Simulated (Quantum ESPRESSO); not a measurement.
## NiO: orders under biaxial strain

How does biaxial strain change the magnetic state of NiO?

Main program and level: Quantum ESPRESSO 7.5; PBE with U = 6 eV on Ni d (ortho-atomic projectors); plane waves with GBRV 1.5 PBE potentials, no spin-orbit coupling.

## 1. The starting structure

Symmetry: Fm-3m, No. 225, cubic system. The conventional cell has a = 4.177 Å, b = 4.177 Å, c = 4.177 Å, α = 90.00°, β = 90.00°, γ = 90.00°. Nearest to Ni lie 6 O at 2.09 Å. Nearest to O lie 6 Ni at 2.09 Å. Farther neighbours and most contacts between anions are not listed.

The lattice constants were typed from memory of published values and not checked against a source.

## 2. Biaxial 0.97, ferro +

Lengths in the Cartesian xy plane scale by the factor; z is kept. Atoms keep their fractional places. Seeded atoms are those given a starting moment.

The input, pw.in:

```
&CONTROL
  calculation = 'scf'
  prefix = 'pwscf'
  outdir = './tmp'
  pseudo_dir = './pseudo'
  disk_io = 'nowf'
  tprnfor = .true.
  tstress = .true.
/
&SYSTEM
  ibrav = 0
  celldm(1) = 8
  nat = 2
  ntyp = 2
  ecutwfc = 40
  ecutrho = 280
  nbnd = 20
  occupations = 'smearing'
  smearing = 'fd'
  degauss = 0.00367493
  nspin = 2
  starting_magnetization(1) = 0.1111
  starting_magnetization(2) = 0
/
&ELECTRONS
  conv_thr = 4d-09
  electron_maxstep = 150
  mixing_beta = 0.3
/
ATOMIC_SPECIES
Ni     58.6934 ni_pbe_v1.4.uspp.F.UPF
O      15.9990 o_pbe_v1.2.uspp.F.UPF
CELL_PARAMETERS alat
   0.0000000000000    0.4785365276178    0.4933366264101
   0.4785365276178    0.0000000000000    0.4933366264101
   0.4785365276178    0.4785365276178    0.0000000000000
ATOMIC_POSITIONS crystal
Ni      0.0000000000    0.0000000000    0.0000000000
O       0.5000000000    0.5000000000    0.5000000000
K_POINTS automatic
10 10 10 0 0 0
HUBBARD {ortho-atomic}
U Ni-3d 6.0000
```

On the command line:

```sh
$ OMP_NUM_THREADS=1 mpirun -n 4 pw.x -nk 4 -in pw.in > pw.out
```

What it wrote:

```text
Program PWSCF v.7.5 starts

     Message from routine setup:
     using ibrav=0 with symmetry is DISCOURAGED, use correct ibrav instead

     K-points division:     npool     =       4
     Subspace diagonalization in iterative solution of the eigenvalue problem:

     bravais-lattice index     =            0
     lattice parameter (alat)  =       8.0000  a.u.
     unit-cell volume          =     115.6841 (a.u.)^3
     number of atoms/cell      =            2
     number of atomic types    =            2
     number of electrons       =        24.00
     number of Kohn-Sham states=           20
     kinetic-energy cutoff     =      40.0000  Ry
     charge density cutoff     =     280.0000  Ry
     scf convergence threshold =      4.0E-09
     mixing beta               =       0.3000
     number of iterations used =            8  plain     mixing
     Exchange-correlation= SLA  PW   PBE  PBE
                           (   1   4   3   4   0   0   0)
     Hubbard projectors: ortho-atomic
     Hubbard parameters of DFT+U (Dudarev formulation) in eV:
     U(Ni-3d) =  6.0000

     Internal variables: lda_plus_u =T, lda_plus_u_kind = 0

     Internal variables: orbital_resolved =F, hub_pot_fix =F, apply_U = F

     celldm(1)=   8.000000  celldm(2)=   0.000000  celldm(3)=   0.000000
     celldm(4)=   0.000000  celldm(5)=   0.000000  celldm(6)=   0.000000

     crystal axes: (cart. coord. in units of alat)
               a(1) = (   0.000000   0.478537   0.493337 )
               a(2) = (   0.478537   0.000000   0.493337 )
               a(3) = (   0.478537   0.478537   0.000000 )

     reciprocal axes: (cart. coord. in units 2 pi/alat)
               b(1) = ( -1.044852  1.044852  1.013507 )
               b(2) = (  1.044852 -1.044852  1.013507 )
               b(3) = (  1.044852  1.044852 -1.013507 )

     PseudoPot. # 1 for Ni read from file:
     ni_pbe_v1.4.uspp.F.UPF
     Pseudo is Ultrasoft + core correction, Zval = 18.0

     PseudoPot. # 2 for O  read from file:
     o_pbe_v1.2.uspp.F.UPF
     Pseudo is Ultrasoft + core correction, Zval =  6.0

     atomic species   valence    mass     pseudopotential
     Ni               18.00    58.69340     Ni( 1.00)
     O                 6.00    15.99900     O ( 1.00)

     Starting magnetic structure
     atomic species   magnetization
     Ni              0.111
     O               0.000

     16 Sym. Ops., with inversion, found

   Cartesian axes

     site n.     atom                  positions (alat units)
         1        Ni     tau(   1) = (   0.0000000   0.0000000   0.0000000  )
         2        O      tau(   2) = (   0.4785365   0.4785365   0.4933366  )

     number of k points=   102  Fermi-Dirac smearing, width (Ry)=  0.0037

     Number of k-points >= 100: set verbosity='high' to print them.

     Dense  grid:     9137 G-vectors     FFT dimensions: (  30,  30,  30)

     Smooth grid:     3919 G-vectors     FFT dimensions: (  24,  24,  24)

     Check: negative core charge=   -0.000015
     Generating pointlists ...
     new r_m :   0.1974 (alat units)  1.5792 (a.u.) for type    1
     new r_m :   0.1974 (alat units)  1.5792 (a.u.) for type    2

     Initial potential from superposition of free atoms

     starting charge      22.0000, renormalised to      24.0000

     STARTING HUBBARD OCCUPATIONS:

     =================== HUBBARD OCCUPATIONS ===================
     ------------------------ ATOM    1 ------------------------
     Tr[ns(  1)] (up, down, total) =   5.00000  3.00000  8.00000
     Atomic magnetic moment for atom   1 =   2.00000
     [... lines left out ...]
     Number of occupied Hubbard levels =    8.0000

     Atomic wfc used for Hubbard projectors are orthogonalized

     Starting wfcs are   17 randomized atomic wfcs +    3 random wfcs

     Self-consistent Calculation

     iteration #  1     ecut=    40.00 Ry     beta= 0.30
     Davidson diagonalization with overlap
     ethr =  1.00E-02,  avg # of iterations =  6.0

     =================== HUBBARD OCCUPATIONS ===================
     ------------------------ ATOM    1 ------------------------
     Tr[ns(  1)] (up, down, total) =   3.47394  0.88288  4.35682
     Atomic magnetic moment for atom   1 =   2.59106
     [... lines left out ...]
     Number of occupied Hubbard levels =    4.3568

     total energy              =    -368.25860250 Ry
     estimated scf accuracy    <      25.56596521 Ry

     total magnetization       =     2.78 Bohr mag/cell
     absolute magnetization    =     2.83 Bohr mag/cell

     iteration #  2     ecut=    40.00 Ry     beta= 0.30
     Davidson diagonalization with overlap
     ethr =  1.00E-02,  avg # of iterations =  3.0

     total energy              =    -373.89545726 Ry
     estimated scf accuracy    <       9.50254916 Ry

     total magnetization       =     0.21 Bohr mag/cell
     absolute magnetization    =     0.22 Bohr mag/cell

     [... further iterations left out ...]

     iteration # 11     ecut=    40.00 Ry     beta= 0.30
     Davidson diagonalization with overlap
     ethr =  9.61E-11,  avg # of iterations =  2.0

     total energy              =    -375.40550488 Ry
     estimated scf accuracy    <          6.9E-09 Ry

     total magnetization       =     2.00 Bohr mag/cell
     absolute magnetization    =     2.01 Bohr mag/cell

     iteration # 12     ecut=    40.00 Ry     beta= 0.30
     Davidson diagonalization with overlap
     ethr =  2.86E-11,  avg # of iterations =  2.0

     Magnetic moment per site  (integrated on atomic sphere of radius R)
     atom   1 (R=0.197)  charge= 15.5039  magn=  1.7110
     atom   2 (R=0.197)  charge=  5.6459  magn=  0.2192

     End of self-consistent calculation

     =================== HUBBARD OCCUPATIONS ===================
     ------------------------ ATOM    1 ------------------------
     Tr[ns(  1)] (up, down, total) =   4.97346  3.23642  8.20988
     Atomic magnetic moment for atom   1 =   1.73703
     [... lines left out ...]
     Number of occupied Hubbard levels =    8.2099

     Number of k-points >= 100: set verbosity='high' to print the bands.

     the Fermi energy is    15.9963 ev

!    total energy              =    -375.40550875 Ry
     estimated scf accuracy    <          5.9E-10 Ry
     smearing contrib. (-TS)   =      -0.00000000 Ry
     internal energy E=F+TS    =    -375.40550875 Ry

     The total energy is F=E-TS. E is the sum of the following terms:
     one-electron contribution =    -208.61369166 Ry
     hartree contribution      =     119.96932105 Ry
     xc contribution           =     -43.04967442 Ry
     ewald contribution        =    -243.77561024 Ry
     Hubbard energy            =       0.06414652 Ry

     total magnetization       =     2.00 Bohr mag/cell
     absolute magnetization    =     2.01 Bohr mag/cell

     convergence has been achieved in  12 iterations

     Forces acting on atoms (cartesian axes, Ry/au):

     atom    1 type  1   force =     0.00000000    0.00000000   -0.00000000
     atom    2 type  2   force =     0.00000000    0.00000000    0.00000000

     Total force =     0.000000     Total SCF correction =     0.000000

     Computing stress (Cartesian axis) and pressure

          total   stress  (Ry/bohr**3)                   (kbar)     P=      276.07
   0.00214969   0.00000000  -0.00000000          316.23        0.00       -0.00
   0.00000000   0.00214969   0.00000000            0.00      316.23        0.00
  -0.00000000   0.00000000   0.00133076           -0.00        0.00      195.76

=------------------------------------------------------------------------------=
   JOB DONE.
=------------------------------------------------------------------------------=
```

It took 12 s on 4 MPI ranks of Arm Neoverse V2, shared host; peak memory 0.28 GiB.

Spin moment in the atom's sphere by atom:

```
atom  spin moment in the atom's sphere (μB)
 Ni1                                   1.71
  O2                                   0.22
```

This step gave:

```yaml
smearing_term_ts: 2.73e-10 eV
pressure: 27.61 GPa
magnetization: 2 μB
absolute_magnetization: 2.014 μB
final_state: ferromagnetic
```

## 3. Biaxial 0.97, antiferro q=(0,0,1/2) +-

The wavevector q is in fractions of the reciprocal vectors of the crystal's primitive cell, as the cells of these inputs are built from it; moments change sign between cells as cos(2π q·R).

The input, pw.in:

```
&CONTROL
  calculation = 'scf'
  prefix = 'pwscf'
  outdir = './tmp'
  pseudo_dir = './pseudo'
  disk_io = 'nowf'
  tprnfor = .true.
  tstress = .true.
/
&SYSTEM
  ibrav = 0
  celldm(1) = 8
  nat = 4
  ntyp = 3
  ecutwfc = 40
  ecutrho = 280
  nbnd = 33
  occupations = 'smearing'
  smearing = 'fd'
  degauss = 0.00367493
  nspin = 2
  starting_magnetization(1) = 0.1111
  starting_magnetization(2) = -0.1111
  starting_magnetization(3) = 0
/
&ELECTRONS
  conv_thr = 8d-09
  electron_maxstep = 150
  mixing_beta = 0.3
/
ATOMIC_SPECIES
Ni1    58.6934 ni_pbe_v1.4.uspp.F.UPF
Ni2    58.6934 ni_pbe_v1.4.uspp.F.UPF
O      15.9990 o_pbe_v1.2.uspp.F.UPF
CELL_PARAMETERS alat
   0.0000000000000    0.4785365276178    0.4933366264101
   0.4785365276178    0.0000000000000    0.4933366264101
   0.9570730552356    0.9570730552356    0.0000000000000
ATOMIC_POSITIONS crystal
Ni1     0.0000000000    0.0000000000    0.0000000000
Ni2     0.0000000000    0.0000000000    0.5000000000
O       0.5000000000    0.5000000000    0.2500000000
O       0.5000000000    0.5000000000    0.7500000000
K_POINTS automatic
10 10 5 0 0 0
HUBBARD {ortho-atomic}
U Ni1-3d 6.0000
U Ni2-3d 6.0000
```

What it wrote:

```text
     [... lines left out ...]
Program PWSCF v.7.5 starts
     [... lines left out ...]
     number of atoms/cell      =            4
     [... lines left out ...]
     number of electrons       =        48.00
     number of Kohn-Sham states=           33
     kinetic-energy cutoff     =      40.0000  Ry
     charge density cutoff     =     280.0000  Ry
     scf convergence threshold =      8.0E-09
     [... lines left out ...]
      4 Sym. Ops., with inversion, found
     [... lines left out ...]
     number of k points=   141  Fermi-Dirac smearing, width (Ry)=  0.0037
     [... lines left out ...]
     iteration # 19     ecut=    40.00 Ry     beta= 0.30
     [... lines left out ...]
     Magnetic moment per site  (integrated on atomic sphere of radius R)
     atom   1 (R=0.197)  charge= 15.5184  magn=  1.6495
     atom   2 (R=0.197)  charge= 15.5183  magn= -1.6495
     atom   3 (R=0.197)  charge=  5.6337  magn=  0.0000
     atom   4 (R=0.197)  charge=  5.6337  magn=  0.0000
     [... lines left out ...]
     Tr[ns(  1)] (up, down, total) =   4.96425  3.28031  8.24455
     [... lines left out ...]
     Tr[ns(  2)] (up, down, total) =   3.28030  4.96425  8.24455
     [... lines left out ...]
     the Fermi energy is    15.7780 ev
!    total energy              =    -750.82940199 Ry
     estimated scf accuracy    <          1.5E-09 Ry
     smearing contrib. (-TS)   =      -0.00000000 Ry
     [... lines left out ...]
     total magnetization       =    -0.00 Bohr mag/cell
     absolute magnetization    =     3.59 Bohr mag/cell
     convergence has been achieved in  19 iterations
     [... lines left out ...]
     Total force =     0.000003     Total SCF correction =     0.000019
     [... lines left out ...]
          total   stress  (Ry/bohr**3)                   (kbar)     P=      239.07
     [... lines left out ...]
```

Elapsed: 90 s, on 4 MPI ranks; peak memory 0.49 GiB.

Spin moment in the atom's sphere by atom:

```
atom  spin moment in the atom's sphere (μB)
 Ni1                                   1.65
 Ni2                                  -1.65
  O3                                   0.00
  O4                                   0.00
```

Numbers from this step:

| Property | Result |
| --- | --- |
| smearing term TS | 1.30e-16 eV |
| pressure | 23.91 GPa |
| magnetization | 0 μB |
| absolute magnetization | 3.586 μB |
| final state | antiferromagnetic |

(Part 1 of 2 ends here.)

[Logs and program files are shortened in this print: banners, set-up blocks, solver, clock and traceback lines can be left out without a mark of their own.]

[Logs are printed without paths, hosts, clocks, repeated set-up lines and the standing remarks that a program may print on its own settings, such as how far it seeks lower states.]

[Hosts, paths, dates, database ids (printed as entryN), source tags and the programs' standing remarks are cut or masked in the printed files.]

[Where a cell is said to come from a database of computed structures, the database is the Materials Project.]
